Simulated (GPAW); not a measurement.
## Se/Na(100) in an electric field

The cell holds 6 atoms: 5 Na and 1 Se. Cell: a = 4.230 Å, b = 4.230 Å, c = 27.463 Å, α = 90.0°, β = 90.0°, γ = 90.0°. Vacuum lies along c.

```
method                                         : GPAW, PAW setups; slab in vacuum (and 1 further level or step)
program                                        : GPAW 26.7.0
settings of one run                            : mode pw, cutoff 400 eV, PBE, k mesh (8, 8), fermi-dirac smearing, smearing width 0.1 eV, nbands 140, dipole on, probe 5.8 Å
cost                                           : 10 runs, 22 min in all on 1 thread of Intel Xeon Platinum 8488C (Sapphire Rapids), shared host (the runs of this entry)
notes                                          : A step this large can push the bands of the two faces into overlap; where that closed the gap, the step is pinned by the semilocal gap, which is too small. The in-plane lattice was kept as typed, which isn’t the functional’s own and leaves some strain; spin-orbit coupling and temperature are left out.
work function, upper and lower face            : 6.740 and 2.707 eV
dipole along the normal                        : -0.399 e Å
induced dipole per field                       : 1.43 e Å per V/Å
out-of-plane polarisability per area, α/(ε0 A) : 14.5 Å
```

The field induces 1.43 e Å per V/Å, a polarisable thickness α/(ε0 A) of 14.5 Å beside 11.3 Å between the outermost nuclei. A perfect conductor would give the distance between its two image planes; a dielectric of thickness t gives t(1 - 1/ε). The two faces differ by 4.0 eV, the step that the slab's dipole makes (e p/(ε0 A) gives 4.0 eV), so the dipole layer is needed.

[Logs are printed without paths, hosts, clocks, repeated set-up lines and the standing remarks that a program may print on its own settings, such as how far it seeks lower states.]

[Hosts, paths, dates, database ids (printed as entryN), source tags and the programs' standing remarks are cut or masked in the printed files.]
